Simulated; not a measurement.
# Simulated STM of CO on honeycomb SiC, hollow site

Wanted: filled- and empty-state images of CO on honeycomb SiC, hollow site.

Method: plane-wave DFT, PBE-D3(BJ), built-in PAW, in the first sound run; inputs show where later runs differ.

This is a report of a sequence of runs, with most program output left out.

## Step 1: The starting structure

The cell holds 20 atoms: 9 Si, 10 C and 1 O. Cell: a = 9.300 Å, b = 9.300 Å, c = 21.250 Å, α = 90.0°, β = 90.0°, γ = 120.0°. Vacuum lies along c.

## Step 2: Relaxation

The structure is relaxed first, because levels and dipoles at a surface follow the positions of the outer atoms.

The input, input.yaml:

```yaml
crystal:
  lattice:
    - [9.3, 0.0, 0.0]
    - [-4.65, 8.0540362552, 0.0]
    - [0.0, 0.0, 21.25034]
  atoms:
    - { symbol: Si, position: [0.11111111, 0.22222222, 0.3999936001] }
    - { symbol: Si, position: [0.11111111, 0.55555556, 0.3999936001] }
    - { symbol: Si, position: [0.11111111, 0.88888889, 0.3999936001] }
    - { symbol: C, position: [0.22222222, 0.11111111, 0.3999936001] }
    - { symbol: C, position: [0.22222222, 0.44444444, 0.3999936001] }
    - { symbol: C, position: [0.22222222, 0.77777778, 0.3999936001] }
    - { symbol: Si, position: [0.44444444, 0.22222222, 0.3999936001] }
    - { symbol: Si, position: [0.44444444, 0.55555556, 0.3999936001] }
    - { symbol: Si, position: [0.44444444, 0.88888889, 0.3999936001] }
    - { symbol: C, position: [0.55555556, 0.11111111, 0.3999936001] }
    - { symbol: C, position: [0.55555556, 0.44444444, 0.3999936001] }
    - { symbol: C, position: [0.55555556, 0.77777778, 0.3999936001] }
    - { symbol: Si, position: [0.77777778, 0.22222222, 0.3999936001] }
    - { symbol: Si, position: [0.77777778, 0.55555556, 0.3999936001] }
    - { symbol: Si, position: [0.77777778, 0.88888889, 0.3999936001] }
    - { symbol: C, position: [0.88888889, 0.11111111, 0.3999936001] }
    - { symbol: C, position: [0.88888889, 0.44444444, 0.3999936001] }
    - { symbol: C, position: [0.88888889, 0.77777778, 0.3999936001] }
    - { symbol: O, position: [0.0, 0.0, 0.6000063999] }
    - { symbol: C, position: [0.0, 0.0, 0.545873619] }
kpoints:
  mp_grid: { grid: [4, 4, 1] }
hamiltonian:
  xc: pbe
  dispersion: d3bj
scf:
  occupations: { method: fermi_dirac, width: 0.05 }
  convergence: { dr2_threshold: 1.0e-08 }
efield:
  axis: 3
  dipole_correction: true
  ramp_position: 0.97
  ramp_width: 0.06
relax:
  f_tol: 0.015
  max_steps: 90
  constraints: [{ sites: [0] }]
output:
  write_potential: true
  write_density: true
  volumetric_format: npy
```

Started as:

```sh
$ dft run input.yaml --threads 4 --pin off --max-ram 6144MiB --backend cpu --events-out ev --progress --plain --runs-dir out
```

Elapsed: 42 s, on 4 threads of Intel Xeon Platinum 8488C (Sapphire Rapids), shared host; peak memory 2.4 GiB.

Step by step:

```
step  energy less that of the first step (eV)  largest force component (eV/Å)
   1                                   0.0000                          1.5263
   2                                  -0.0123                          0.1683
   3                                  -0.0129                          0.0907
   4                                  -0.0131                          0.0080
```

The atoms that moved most (Å):

```
atom      dx      dy      dz  length
 C20   0.000  -0.001   0.069   0.069
 O19   0.000   0.000   0.055   0.055
  C5   0.000   0.001   0.017   0.017
  C6  -0.001   0.002   0.016   0.016
 C12   0.001   0.002   0.016   0.016
 C18   0.000   0.001  -0.014   0.014
 C16  -0.001   0.002  -0.013   0.013
  C4   0.001   0.002  -0.013   0.013
```

Numbers from this step:

- gap on the k-mesh: 2.455 eV
- dipole along the normal: 0.01848 e·Å
- step between the vacuum levels: -0.04465 eV
- ionisation energy, upper face: 5.000 eV
- electron affinity, upper face: 2.545 eV
- ionisation energy, lower face: 5.045 eV

The relaxation took 4 steps and lowered the energy by 0.013 eV; the largest force on the free atoms ends at 0.0080 eV/Å.

The gap is 2.45 eV, with the valence edge 5.00 eV and the conduction edge 2.55 eV under the upper vacuum level.

## Step 3: Band densities for the images

This step: plane-wave DFT, PBE-D3(BJ), built-in PAW; Tersoff-Hamann images.

In the Tersoff-Hamann model the current follows the density of the states between the Fermi level and the bias, at the tip's place. That density is a faint tail, so the mesh is dense, empty bands are added and converged tightly, and narrow windows give the spectrum.

The input, input.yaml:

```yaml
crystal:
  lattice:
    - [9.3, 0.0, 0.0]
    - [-4.65, 8.0540362552, 0.0]
    - [0.0, 0.0, 21.25034]
  atoms:
    - { symbol: Si, position: [0.11111111, 0.22222222, 0.3999936001] }
    - { symbol: Si, position: [0.1112106797, 0.555738572, 0.4005469751] }
    - { symbol: Si, position: [0.111107711, 0.8891572223, 0.3999864794] }
    - { symbol: C, position: [0.2224044326, 0.1113341607, 0.3993696456] }
    - { symbol: C, position: [0.222264707, 0.4445294139, 0.4007821258] }
    - { symbol: C, position: [0.2222623173, 0.7780012614, 0.4007352672] }
    - { symbol: Si, position: [0.4445284316, 0.2223953177, 0.3998204206] }
    - { symbol: Si, position: [0.4445278923, 0.555738572, 0.4005469751] }
    - { symbol: Si, position: [0.4445257153, 0.8890514305, 0.4005357955] }
    - { symbol: C, position: [0.5556398868, 0.1112797735, 0.4001051989] }
    - { symbol: C, position: [0.5556403268, 0.4446228094, 0.4001095529] }
    - { symbol: C, position: [0.555738944, 0.7780012614, 0.4007352672] }
    - { symbol: Si, position: [0.7778668861, 0.2223953177, 0.3998204206] }
    - { symbol: Si, position: [0.7778677307, 0.5557354614, 0.3998103792] }
    - { symbol: Si, position: [0.7780495113, 0.8891572223, 0.3999864794] }
    - { symbol: C, position: [0.8889297281, 0.1113341607, 0.3993696456] }
    - { symbol: C, position: [0.8889824826, 0.4446228094, 0.4001095529] }
    - { symbol: C, position: [0.8889302034, 0.7778604069, 0.3993293843] }
    - { symbol: O, position: [1.02407e-05, 2.04815e-05, 0.6025752753] }
    - { symbol: C, position: [-7.37301e-05, -0.0001474603, 0.5491211582] }
kpoints:
  mp_grid: { grid: [12, 12, 1] }
hamiltonian:
  xc: pbe
  dispersion: d3bj
scf:
  occupations: { method: fermi_dirac, width: 0.05 }
  convergence: { dr2_threshold: 1.0e-09 }
  n_extra_bands: 30
efield:
  axis: 3
  dipole_correction: true
  ramp_position: 0.97
  ramp_width: 0.06
output:
  band_densities:
    - { e_range: [-1.0, 0] }
    - { e_range: [-1.5, 0] }
    - { e_range: [-2.5, 0] }
    - { e_range: [0, 1.0] }
    - { e_range: [0, 1.5] }
    - { e_range: [0, 2.5] }
    - { e_range: [-3.0, -2.8] }
    - { e_range: [-2.8, -2.6] }
    - { e_range: [-2.6, -2.4] }
    - { e_range: [-2.4, -2.2] }
    - { e_range: [-2.2, -2.0] }
    - { e_range: [-2.0, -1.8] }
    - { e_range: [-1.8, -1.6] }
    - { e_range: [-1.6, -1.4] }
    - { e_range: [-1.4, -1.2] }
    - { e_range: [-1.2, -1.0] }
    - { e_range: [-1.0, -0.8] }
    - { e_range: [-0.8, -0.6] }
    - { e_range: [-0.6, -0.4] }
    - { e_range: [-0.4, -0.2] }
    - { e_range: [-0.2, 0.0] }
    - { e_range: [0.0, 0.2] }
    - { e_range: [0.2, 0.4] }
    - { e_range: [0.4, 0.6] }
    - { e_range: [0.6, 0.8] }
    - { e_range: [0.8, 1.0] }
    - { e_range: [1.0, 1.2] }
    - { e_range: [1.2, 1.4] }
    - { e_range: [1.4, 1.6] }
    - { e_range: [1.6, 1.8] }
    - { e_range: [1.8, 2.0] }
    - { e_range: [2.0, 2.2] }
    - { e_range: [2.2, 2.4] }
    - { e_range: [2.4, 2.6] }
    - { e_range: [2.6, 2.8] }
    - { e_range: [2.8, 3.0] }
  band_residual_tolerance: 0.0001
  dos: { projected: true, e_range: [-5, 4] }
  write_potential: true
  write_density: true
  volumetric_format: npy
```

The job ended after 2.7 min (4 threads; peak memory 6 GiB).

This step gave:

```
dipole along the normal        : 0.01850 e·Å
decay constant at -1.5 V       : 1.370 Å⁻¹
decay constant at -2.5 V       : 1.363 Å⁻¹
decay constant at +1.5 V       : 1.120 Å⁻¹
decay constant at +2.5 V       : 0.7008 Å⁻¹
step between the vacuum levels : -0.04468 eV
```

Tip height over the top atom over a1 and a2. Constant current at the density 3.509e-08 e/Å^3, sample bias +1.5 V.

Ten even steps from '_' (2.68 Å) to '@' (4.94 Å):
```
##%%@@@@@@@@@@%%**--____--**%%@@@@@@@@@@%%##
%%@@@@@@@@@@%%##++..__..++##%%@@@@@@@@@@%%%%
@@@@@@@@@@%%##++::____::++##%%@@@@@@@@@@@@@@
@@@@@@@@%%##**--______--**##%%@@@@@@@@@@@@@@
@@@@@@%%##**==..____..==**##%%@@@@@@@@@@@@@@
@@@@%%##**==..______..==**##%%@@@@@@@@@@@@@@
%%%%##**==..________..==**##%%%%@@@@@@@@@@@@
##**++--..__________..--++**##%%%%%%@@%%%%%%
**==::________________::==**####%%%%%%####**
--..__________________..--==++**********++--
______..::::::::..______..--====++====--..__
__::--==++++++==--::______....::::::..______
==++************++==::________..________::--
**####%%%%%%####**++==::____________..--++**
%%%%%%@@@@%%%%%%##**++::..________::==**##%%
@@@@@@@@@@@@@@%%%%##++--..____..::==**##%%@@
@@@@@@@@@@@@@@@@%%##++--..____::++**%%%%@@@@
@@@@@@@@@@@@@@@@%%##++::____::==**%%@@@@@@@@
@@@@@@@@@@@@@@@@%%##++::__..==**%%%%@@@@@@@@
@@%%@@@@@@@@@@@@%%**==____--++##%%@@@@@@@@@@
%%%%%%@@@@@@@@%%##++::__..==##%%@@@@@@@@@@%%
**%%@@@@@@@@@@%%**==____--**##%%@@@@@@@@%%##
```
Columns: a1 from 0 to 0.984; rows upwards: a2 from 0 to 0.984.

Tip height over the top atom over a1 and a2. Constant current at the density 1.309e-05 e/Å^3, sample bias +2.5 V.

Ten even steps from '_' (2.21 Å) to '@' (3.34 Å):
```
--##@@@@@@%%##++============++##%%@@@@@@##--
##@@@@@@@@##**++==========++**##@@@@@@@@####
@@@@@@@@%%**++============++**%%@@@@@@@@@@@@
@@@@@@%%##++==============++##%%@@@@@@@@@@@@
@@@@%%**++================++**%%@@@@@@@@@@@@
%%##**++==================++**##%%@@@@@@@@%%
##**++====================++**####%%%%%%####
++++======================++++****####****++
============================++++++++++++++==
==================================++========
============================================
============================================
========++++================================
==++++******++++============================
****########****++======================++++
##%%%%%%%%%%##**++++==================++**##
%%@@@@@@@@%%%%##**++==============++++**##%%
@@@@@@@@@@@@%%##**++==============++##%%@@@@
@@@@@@@@@@@@%%##**++============++##%%@@@@@@
@@%%@@@@@@@@%%##++============++**%%@@@@@@@@
****%%@@@@@@%%**++==========++**##@@@@@@@@##
__**@@@@@@%%##**============++##%%@@@@@@##::
```
Columns: a1 from 0 to 0.984; rows upwards: a2 from 0 to 0.984.

Tip height over the top atom over a1 and a2. Constant current at the density 1.906e-11 e/Å^3, sample bias -1.5 V.

Values in Å, 12 rows by 16 columns, each cell a mean:
```
4.90 4.91 4.90 4.80 4.63 4.31 3.85 3.37 3.52 4.02 4.42 4.70 4.84 4.91 4.91 4.89
4.91 4.89 4.81 4.64 4.40 3.98 3.47 3.32 3.85 4.26 4.57 4.77 4.87 4.91 4.91 4.91
4.82 4.74 4.59 4.34 4.01 3.48 3.13 3.45 4.02 4.34 4.58 4.74 4.82 4.86 4.86 4.84
4.56 4.41 4.18 3.83 3.36 2.69 2.88 3.49 3.99 4.26 4.47 4.61 4.68 4.70 4.68 4.63
4.08 3.85 3.55 3.20 2.88 2.65 2.98 3.35 3.76 4.02 4.22 4.35 4.40 4.40 4.33 4.21
3.41 3.31 3.37 3.50 3.56 3.50 3.34 3.25 3.40 3.62 3.81 3.93 3.95 3.89 3.74 3.55
3.62 3.87 4.07 4.16 4.15 4.02 3.79 3.51 3.29 3.25 3.24 3.24 3.26 3.29 3.33 3.46
4.27 4.43 4.52 4.54 4.48 4.33 4.10 3.81 3.39 2.98 2.46 2.62 3.09 3.50 3.84 4.11
4.66 4.74 4.77 4.74 4.67 4.50 4.27 3.96 3.45 2.91 2.63 3.16 3.68 4.10 4.39 4.57
4.86 4.88 4.88 4.84 4.75 4.57 4.32 3.97 3.43 3.14 3.34 3.86 4.23 4.53 4.71 4.81
4.90 4.91 4.90 4.86 4.77 4.56 4.25 3.84 3.35 3.40 3.85 4.30 4.58 4.77 4.87 4.90
4.89 4.90 4.90 4.85 4.71 4.45 4.06 3.57 3.35 3.77 4.24 4.59 4.77 4.88 4.91 4.89
```
Columns: a1 from 0 to 0.984; rows upwards: a2 from 0 to 0.984.

Tip height over the top atom over a1 and a2. Constant current at the density 2.301e-10 e/Å^3, sample bias -2.5 V.

Values in Å, 12 rows by 16 columns, each cell a mean:
```
5.07 5.02 4.92 4.74 4.53 4.19 3.84 3.58 3.65 3.96 4.31 4.61 4.81 4.96 5.04 5.07
4.97 4.89 4.75 4.52 4.26 3.89 3.57 3.49 3.79 4.13 4.44 4.69 4.84 4.95 5.00 5.00
4.78 4.65 4.46 4.18 3.87 3.50 3.32 3.48 3.87 4.18 4.45 4.66 4.78 4.85 4.86 4.83
4.46 4.29 4.05 3.73 3.41 3.13 3.18 3.47 3.85 4.12 4.34 4.51 4.60 4.64 4.61 4.54
4.01 3.83 3.60 3.35 3.18 3.12 3.25 3.46 3.74 3.94 4.12 4.24 4.30 4.29 4.23 4.12
3.60 3.54 3.51 3.51 3.51 3.50 3.49 3.51 3.59 3.69 3.78 3.85 3.86 3.83 3.76 3.66
3.71 3.84 3.95 4.01 4.00 3.91 3.78 3.64 3.50 3.43 3.38 3.36 3.38 3.44 3.51 3.62
4.17 4.30 4.38 4.40 4.34 4.21 4.02 3.79 3.49 3.25 3.08 3.11 3.30 3.57 3.83 4.04
4.57 4.66 4.70 4.66 4.57 4.40 4.17 3.88 3.49 3.21 3.12 3.35 3.67 4.02 4.29 4.48
4.85 4.90 4.89 4.82 4.70 4.49 4.21 3.89 3.50 3.33 3.45 3.80 4.13 4.44 4.65 4.79
5.01 5.02 4.98 4.87 4.72 4.47 4.15 3.81 3.51 3.54 3.83 4.21 4.49 4.73 4.89 4.98
5.08 5.05 4.98 4.83 4.64 4.34 4.00 3.68 3.57 3.79 4.15 4.49 4.72 4.91 5.01 5.07
```
Columns: a1 from 0 to 0.984; rows upwards: a2 from 0 to 0.984.

Density over a1 and a2. Constant height 4.5 Å over the top atom, sample bias +2.5 V.

Ten even steps from '_' (1.08 × 1e-6 e/Å³) to '@' (1.66 × 1e-6 e/Å³):
```
__..++%%@@@@%%**++++++++++++**%%@@@@%%++..__
::==##@@@@%%##**++++==++++**##%%@@@@##==::..
++##@@@@@@##**++++====++++**##@@@@@@##++==++
%%@@@@@@##**++++======++++**##@@@@@@%%####%%
@@@@%%##**++++========++++**##%%@@@@@@@@@@@@
@@%%##**++++==========++++**##%%@@@@@@@@@@@@
%%##**++++============++++**##%%%%@@@@@@%%%%
****++++==============++++****####%%%%####**
++++++================++++++******####****++
++++==================++++++++********++++++
++====================++++++++++++++++++++++
++++++++++++++++++++++++++++++++++++++++++++
++++++********++++++++++++++========++++++++
******######******++++++++==========++++++++
####%%%%%%%%####****++++==========++++++****
%%%%@@@@@@%%%%##****++++========++++****##%%
@@@@@@@@@@@@@@%%##**++++======++++**####%%@@
@@@@%%@@@@@@@@%%##**++++++++++++**##%%@@@@@@
##****##@@@@@@%%##**++++++++++**##%%@@@@@@%%
==--==**@@@@@@%%##**++++++++++**##@@@@@@##++
....--**@@@@@@##**++++++++++**##%%@@@@##==..
__..==##@@@@%%##**++++++++++**%%@@@@%%++::__
```
Columns: a1 from 0 to 0.984; rows upwards: a2 from 0 to 0.984.

The local density of states 4 A over the top atom by energy, zero at the Fermi level of the run, which the smearing sets inside the gap; values in e/(Å³ eV):

```
energy (eV)  mean over the cell  over O (atom 19)  over C (atom 20)
      -2.90              1.3e-9            1.1e-8            1.1e-8
      -2.70              1.4e-9            1.1e-8            1.1e-8
      -2.50              1.4e-9            1.1e-8            1.1e-8
      -2.30              1.0e-9            7.5e-9            7.5e-9
      -2.10              1.2e-9            7.4e-9            7.4e-9
      -1.90             9.9e-10            5.3e-9            5.3e-9
      -1.70             4.4e-10            2.0e-9            2.0e-9
      -1.50             2.5e-10           8.9e-10           8.9e-10
      -1.30             1.6e-10           3.1e-10           3.1e-10
      -1.10             5.0e-12           3.6e-15           3.6e-15
      -0.90                   0                 0                 0
      -0.70                   0                 0                 0
      -0.50                   0                 0                 0
      -0.30                   0                 0                 0
      -0.10                   0                 0                 0
       0.10                   0                 0                 0
       0.30                   0                 0                 0
       0.50                   0                 0                 0
       0.70                   0                 0                 0
       0.90                   0                 0                 0
       1.10                   0                 0                 0
       1.30              2.4e-7            9.3e-8            9.3e-8
       1.50              5.2e-7            3.2e-7            3.2e-7
       1.70              9.0e-7            2.9e-7            2.9e-7
       1.90              1.2e-6            8.9e-7            8.9e-7
       2.10              3.9e-6            3.3e-6            3.3e-6
       2.30              5.8e-6            3.8e-6            3.8e-6
       2.50              5.4e-6            2.7e-6            2.7e-6
       2.70              7.2e-6            3.6e-6            3.6e-6
       2.90              8.7e-6            3.2e-6            3.2e-6
```

States from -1.5 to 0 eV. The planar mean of the window's density by height over the top atom:

```
height over the top atom (Å)  planar mean of the window's density (e/Å³)
                        1.50                                      1.1e-7
                        1.75                                      4.9e-8
                        2.00                                      2.3e-8
                        2.25                                      1.1e-8
                        2.50                                      5.1e-9
                        2.75                                      2.5e-9
                        3.00                                      1.2e-9
                        3.25                                     5.9e-10
                        3.50                                     2.9e-10
                        3.75                                     1.5e-10
                        4.00                                     7.4e-11
                        4.25                                     3.7e-11
                        4.50                                     1.9e-11
                        4.75                                     9.7e-12
                        5.00                                     5.0e-12
                        5.25                                     2.6e-12
                        5.50                                     1.3e-12
                        5.75                                     6.9e-13
                        6.00                                     3.6e-13
                        6.25                                     1.9e-13
                        6.50                                     1.0e-13
                        6.75                                     5.7e-14
```

Projected DOS per atom over height of the atomic layer and energy from the Fermi level. Layers: Si9C9 C O from below.

Ten even steps from '_' (0.00 states/eV) to '@' (4.04 states/eV), each cell a mean:
```
______
..____
..____
______
__..__
__@@--
__==..
______
______
______
______
______
______
______
..____
______
..____
..____
..____
..____
..____
..____
```
Columns: height of the atomic layer (Å) from 8.50 to 12.8 (not evenly spaced); rows upwards: energy from the Fermi level (eV) from -4.97 to 3.92.

Band density in the ca plane at fractional y = 0.000, with atoms of O and C within 0.2 Å of it.

Ten steps, logarithmic in the rise over the least value, from '0' (0.00 × 1e-3 Å⁻³) to '9' (8.40 × 1e-3 Å⁻³), each cell a mean:
```
00000011233102332112430452000000000000000000
00000123566426664322320221000000000000000000
00000135688758876432210000000000000000000000
00000135799869986432100000000000000000000000
00000135789759986421000000000000000000000000
00000124677537765321000000000000000000000000
00000012455314543210000000000000000000000000
00000001122001221000000000000000000000000000
00000001233202332100000000000000000000000000
00000123566425664210000000000000000000000000
00000135688748876421000000000000000000000000
00000135799859986421000000000000000000000000
00000135789859986421000000000000000000000000
00000124677637775320000000000000000000000000
00000012455314543210000000000000000000000000
00000001122101221000000000000000000000000000
00000001233103332100000000000000000000000000
00000123566426664210000000000000000000000000
00000135688758876421000000000000000000000000
00000135799869986431100000000000000000000000
00000135789759986432100000000000000000000000
00000124677537775432210111000000000000000000
00000012455314543223320342000000000000000000
00000001122001211002321451000000000000000000
```
Columns run along c (16.0 Å, from fractional 0.20 to 0.95 of the cell), rows up along a (9.3 Å). Atoms in or near the plane, at fractional coordinates: O at (0.60, 0.00), C at (0.55, 0.00).

[end of part 1 of 2]

[Logs are printed without paths, hosts, clocks, repeated set-up lines and the standing remarks that a program may print on its own settings, such as how far it seeks lower states.]

[Hosts, paths, dates, database ids (printed as entryN), source tags and the programs' standing remarks are cut or masked in the printed files.]
